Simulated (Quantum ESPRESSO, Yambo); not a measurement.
# Quasiparticle gap of AlAs (honeycomb monolayer) in Yambo, part 2 of 3

Aim: the G0W0 gap of AlAs (honeycomb monolayer) on PBE, step by step.

Quantum ESPRESSO 7.5 and Yambo 5.3.0; PBE and many-body steps on it, plane waves. Known limits of the many-body steps: not at the basis limit; no spin-orbit coupling.

So far. Step 2 (Ground state): The gap is indirect, with the least direct gap 0.47 eV higher. Step 3 (Bands along the symmetry lines): The gap is 1.687 eV, as in the run before at this level.

### 4. Empty states on the mesh, 6×6×1 mesh, 69 bands

Level of this step: DFT, PBE, plane waves, norm-conserving pseudopotentials (Quantum ESPRESSO).

The sums over transitions need many empty states on a uniform mesh; this step solves for them.

The input, pw.in:

```
&control
  calculation = 'nscf'
  prefix = 'x'
  outdir = 'o'
  pseudo_dir = 'pseudo'
/
&system
  ibrav = 0
  nat = 2
  ntyp = 2
  ecutwfc = 100.0
  nbnd = 69
  force_symmorphic = .true.
/
&electrons
  conv_thr = 1e-9
  electron_maxstep = 80
  diago_full_acc = .true.
  diago_thr_init = 5e-6
/
ATOMIC_SPECIES
  Al 26.982 Al.upf
  As 74.922 As.upf
CELL_PARAMETERS angstrom
  4.0593090467 -0.0000000002 0.0000000000
  -2.0296545232 3.5154647563 0.0000000000
  0.0000000000 0.0000000000 14.0000000000
ATOMIC_POSITIONS crystal
  Al 0.3333333333 0.6666666667 0.4842778757
  As 0.6666666667 0.3333333333 0.5157221243
K_POINTS automatic
  6 6 1 0 0 0
```

The run is started by

```
OMP_NUM_THREADS=1 mpirun -n 4 pw.x -nk 4 -in pw.in > pw.out
```

The log of the run:

```text
[banner, memory and clock lines left out]
Program PWSCF v.7.5 starts

     Atomic positions and unit cell read from directory:
     o/x.save/

     Message from routine setup:
     using ibrav=0 with symmetry is DISCOURAGED, use correct ibrav instead

     G-vector sticks info

     bravais-lattice index     =            0
     lattice parameter (alat)  =       7.6710  a.u.
     unit-cell volume          =    1348.2161 (a.u.)^3
     number of atoms/cell      =            2
     number of atomic types    =            2
     number of electrons       =        26.00
     number of Kohn-Sham states=           69
     kinetic-energy cutoff     =     100.0000  Ry
     charge density cutoff     =     400.0000  Ry
     Exchange-correlation= PBE
                           (   1   4   3   4   0   0   0)

     celldm(1)=   7.670982  celldm(2)=   0.000000  celldm(3)=   0.000000
     celldm(4)=   0.000000  celldm(5)=   0.000000  celldm(6)=   0.000000

     crystal axes: (cart. coord. in units of alat)
               a(1) = (   1.000000  -0.000000   0.000000 )
               a(2) = (  -0.500000   0.866025   0.000000 )
               a(3) = (   0.000000   0.000000   3.448863 )

     reciprocal axes: (cart. coord. in units 2 pi/alat)
               b(1) = (  1.000000  0.577350 -0.000000 )
               b(2) = (  0.000000  1.154701 -0.000000 )
               b(3) = ( -0.000000 -0.000000  0.289951 )
     Pseudo is Norm-conserving + core correction, Zval =  3.0
     Generated using ONCVPSP code by D. R. Hamann
     Using radial grid of 1876 points,  6 beta functions with:
     Pseudo is Norm-conserving + core correction, Zval = 23.0
     Generated using ONCVPSP code by D. R. Hamann
     Using radial grid of 1358 points,  6 beta functions with:
     Al                3.00    26.98200     Al( 1.00)
     As               23.00    74.92200     As( 1.00)

      6 Sym. Ops. (no inversion) found

   Cartesian axes

     site n.     atom                  positions (alat units)
         1        Al     tau(   1) = (  -0.0000000   0.5773503   1.6702080  )
         2        As     tau(   2) = (   0.5000000   0.2886751   1.7786549  )

     number of k points=     7
                       cart. coord. in units 2pi/alat
        k(    1) = (   0.0000000   0.0000000   0.0000000), wk =   0.0555556
        k(    2) = (   0.0000000   0.1924501   0.0000000), wk =   0.3333333
        k(    3) = (   0.0000000   0.3849002   0.0000000), wk =   0.3333333
        k(    4) = (  -0.0000000  -0.5773503   0.0000000), wk =   0.1666667
        k(    5) = (   0.1666667   0.2886751   0.0000000), wk =   0.3333333
        k(    6) = (   0.1666667   0.4811252   0.0000000), wk =   0.6666667
        k(    7) = (   0.3333333   0.5773503   0.0000000), wk =   0.1111111

     Dense  grid:   182167 G-vectors     FFT dimensions: (  50,  50, 180)

     The potential is recalculated from file :
     o/x.save/charge-density

     Starting wfcs are   17 randomized atomic wfcs +   52 random wfcs

     Band Structure Calculation

     End of band structure calculation

          k = 0.0000 0.0000 0.0000 ( 22669 PWs)   bands (ev):

  -186.2790-129.6696-129.6696-129.6390 -36.6979 -36.6979 -36.6442 -36.6442
   -36.6391 -13.2979  -4.4741  -3.0166  -3.0166  -0.7556   1.2562   2.2800
     2.2800   2.4654   2.7309   4.4065   5.8294   6.6722   6.7756   7.5394
     7.5394  10.0576  10.0576  10.4417  11.0411  11.7334  13.0720  13.0720
[...]
21.9704  22.5324  22.5324  22.6797  22.8542

          k = 0.0000 0.1925 0.0000 ( 22749 PWs)   bands (ev):

  -186.2790-129.6697-129.6697-129.6390 -36.6980 -36.6976 -36.6443 -36.6442
[...]
21.2999  21.5562  21.5876  21.7777  22.3164

          k = 0.0000 0.3849 0.0000 ( 22803 PWs)   bands (ev):

  -186.2790-129.6697-129.6697-129.6390 -36.6981 -36.6970 -36.6445 -36.6443
[...]
18.1916  18.7033  18.7864  19.0466  19.2195  19.8942  19.9377  20.1915
    20.2211  20.3310  20.6170  20.6306  20.8437  21.6401  22.2434  22.4855
    22.6668  23.0210  23.2429  23.3546  23.4802

          k =-0.0000-0.5774 0.0000 ( 22818 PWs)   bands (ev):

     [... further k-points ...]

     highest occupied, lowest unoccupied level (ev):    -2.4425   -0.7556

     XML data file, pseudopotentials, collected wavefunctions
```

Wall time 32 s (4 MPI ranks of Arm Neoverse V1, shared host); peak memory 0.96 GiB; 2.1 min of CPU time.

This step gave:

```yaml
gap: 1.687 eV
k_of_the_valence_top: 0.3333, 0.3333, 0
k_of_the_conduction_bottom: 0, 0, 0
least_direct_gap: 2.155 eV
k_points_computed: 7
lowest_point_of_the_top_converged_band_above_the_valence_top: 24.76 eV
```

On this mesh the gap is 1.687 eV.

### 5. Conversion and set-up

This step: Yambo 5.3.0; conversion and set-up on PBE, plane waves, norm-conserving pseudopotentials.

The states are converted to the many-body program's format and the q mesh is built.

The run is started by

```
(cd o/x.save; p2y > p2y.log; mv SAVE ../..); yambo > setup.log
```

The log of the run:

```text
 Yambo, version 5.3.0

 [02] CORE Variables Setup
 =========================

  [02.01] Unit cells
  ==================

  Cell kind             :  HCP
  Atoms in the cell     :  Al  As
  number of Al atoms    :  1
  number of As atoms    :  1

  List of atomic masses
  Mass of Al    :  26.98200
  Mass of As    :  74.92200

  List of atomic coordinates    : [cc]
  Al1       : -0.19458E-09   4.4288       12.812      order 1
  As1       :   3.83549   2.21442  13.64403  order 2

  Alat factors          :   7.67098   6.64327  26.45617 [a.u.]
  Direct lattice volume :   1348.22    [a.u.]
  Direct lattice vectors:  A[ 1 ]  A[ 2 ]  A[ 3 ]
   A[ 1 ]:   1.0000     -0.56891E-10   0.0000      [iru]
    7.6710     -0.37795E-09   0.0000      [cc]
   A[ 2 ]: -0.500000  1.000000  0.000000  [iru]
  -3.835491  6.643266  0.000000  [cc]
   A[ 3 ]:  0.000000  0.000000  1.000000  [iru]
    0.00000   0.00000  26.45617  [cc]

  Recip. lattice volume :  0.183984 [a.u.]
  Recip. lattice vectors:  B[ 1 ]  B[ 2 ]  B[ 3 ]
   B[ 1 ]:  1.000000  0.500000  0.000000  [iku]
   0.819085  0.472899 -0.000000  [cc]
   B[ 2 ]:  0.56891E-10   1.0000       0.0000      [iku]
   0.46599E-10  0.94580      -0.0000      [cc]
   B[ 3 ]:  0.000000  0.000000  1.000000  [iku]
  -0.000000 -0.000000  0.237494  [cc]

  [02.02] Symmetries
  ==================

  Inversion symmetry    : yes
  Spatial inversion     : no
  Inversion index       :   7
  K-space Time-reversal : yes
  Magnetic symmetries   : no
  Time-reversal derived K-space symmetries:   7  12
  Group table correct   : yes
  Symmetries units      :  [cc]

   [S  1]:   1.0000      0.25582E-26   0.0000     -0.73966E-17   1.0000       0.0000       0.0000       0.0000       1.0000
   [S  2]: -0.500000  0.866025  0.000000 -0.866025 -0.500000  0.000000  0.000000  0.000000  1.000000
   [S  3]: -0.500000 -0.866025  0.000000  0.866025 -0.500000  0.000000  0.000000  0.000000  1.000000
   [S  4]:  -1.0000      0.98539E-10   0.0000      0.85337E-10   1.0000       0.0000       0.0000       0.0000       1.0000
   [S  5]:  0.500000  0.866025  0.000000  0.866025 -0.500000  0.000000  0.000000  0.000000  1.000000
   [S  6]:  0.500000 -0.866025  0.000000 -0.866025 -0.500000  0.000000  0.000000  0.000000  1.000000
   [S* 7]:  -1.0000     -0.25582E-26  -0.0000      0.73966E-17  -1.0000      -0.0000      -0.0000      -0.0000      -1.0000
   [S* 8]:  0.500000 -0.866025 -0.000000  0.866025  0.500000 -0.000000 -0.000000 -0.000000 -1.000000
   [S* 9]:  0.500000  0.866025 -0.000000 -0.866025  0.500000 -0.000000 -0.000000 -0.000000 -1.000000
   [S*10]:   1.0000     -0.98539E-10  -0.0000     -0.85337E-10  -1.0000      -0.0000      -0.0000      -0.0000      -1.0000
   [S*11]: -0.500000 -0.866025 -0.000000 -0.866025  0.500000 -0.000000 -0.000000 -0.000000 -1.000000
   [S*12]: -0.500000  0.866025 -0.000000  0.866025  0.500000 -0.000000 -0.000000 -0.000000 -1.000000

  [02.03] Reciprocal space
[...]
K/Q-points units:
  rlu = crystal or reduced units; cc = cartesian coordinates; iku = interal k-units

  K [1]          [rlu]:  0.000000  0.000000  0.000000
         WF components:  22669
  K [2]          [rlu]: -0.26119E-26  0.16667       0.0000
         WF components:  22749
  K [3]          [rlu]: -0.52238E-26  0.33333       0.0000
         WF components:  22803
  K [4]          [rlu]:  0.31508E-26 -0.50000       0.0000
         WF components:  22818
  K [5]          [rlu]:  0.166667  0.166667  0.000000
         WF components:  22764
  K [6]          [rlu]:  0.166667  0.333333  0.000000
         WF components:  22779
  K [7]          [rlu]:  0.333333  0.333333  0.000000
         WF components:  22770

  [02.05] Energies & Occupations
  ==============================

  [X] === General ===
  [X] Electronic Temperature                        :  0.000000  0.000000 [eV K]
  [X] Bosonic    Temperature                        :  0.000000  0.000000 [eV K]
  [X] Finite Temperature mode                       : no
  [X] El. density                                   :  0.13014E+24 [cm-3]
  [X] Fermi Level                                   : -2.442539 [eV]

  [X] === Gaps and Widths ===
  [X] Conduction Band Min                           :  1.686942 [eV]
  [X] Valence Band Max                              :  0.000000 [eV]
  [X] Filled Bands                                  :  13
  [X] Empty Bands                                   :   14   69
  [X] Direct Gap                                    :  2.154843 [eV]
  [X] Direct Gap localized at k                     :   7
  [X] Indirect Gap                                  :  1.686942 [eV]
  [X] Indirect Gap between kpts                     :   7   1
  [X] Last valence band width                       :  1.143957 [eV]
  [X] 1st conduction band width                     :  1.510062 [eV]

  E @ K [1]:  [eV]
  -183.8365 -127.2271 -127.2271 -127.1965  -34.2554  -34.2554  -34.2017  -34.2017
[...]
occ @ K [1]
[...]
E @ K [2]:  [eV]
[...]
occ @ K [2]
[...]
E @ K [3]:  [eV]
[...]
occ @ K [3]
[...]
E @ K [4]:  [eV]
[...]
occ @ K [4]
[...]
E @ K [5]:  [eV]
[...]
occ @ K [5]
[...]
E @ K [6]:  [eV]
[...]
occ @ K [6]
[...]
E @ K [7]:  [eV]
[...]
occ @ K [7]
[...]
0.000000  0.000000  0.000000  0.000000  0.000000  0.000000  0.000000  0.000000
   0.000000  0.000000  0.000000  0.000000  0.000000  0.000000  0.000000  0.000000

 [03] Transferred momenta grid and indexing
 ==========================================

 IBZ Q-points                                      :   7
 BZ  Q-points                                      :   36

 K/Q-points units:
 rlu = crystal or reduced units; cc = cartesian coordinates; iku = interal k-units

 Q [1]          [rlu]:  0.000000  0.000000  0.000000
 Q [2]          [rlu]: -0.14235E-17  0.16667       0.0000
 Q [3]          [rlu]: -0.28470E-17  0.33333       0.0000
 Q [4]          [rlu]:  0.42704E-17 -0.50000       0.0000
 Q [5]          [rlu]:  0.166667  0.166667  0.000000
 Q [6]          [rlu]:  0.166667  0.333333  0.000000
 Q [7]          [rlu]:  0.333333  0.333333  0.000000

  [03.01] X indexes
  =================

   [03.01.01] Sigma indexes
   ========================

 [06] Game Over & Game summary
```

[end of part 2 of 3]

[Paths, hosts, dates, memory and timing lines, banners, echoed tables and standing remarks are left out of the program output.]

[Logs are printed without paths, hosts, clocks, repeated set-up lines and the standing remarks that a program may print on its own settings, such as how far it seeks lower states.]

[Runs of the session that timed out or met a known fault of the program may be left out.]

[Hosts, paths, dates, database ids (printed as entryN), source tags and the programs' standing remarks are cut or masked in the printed files.]
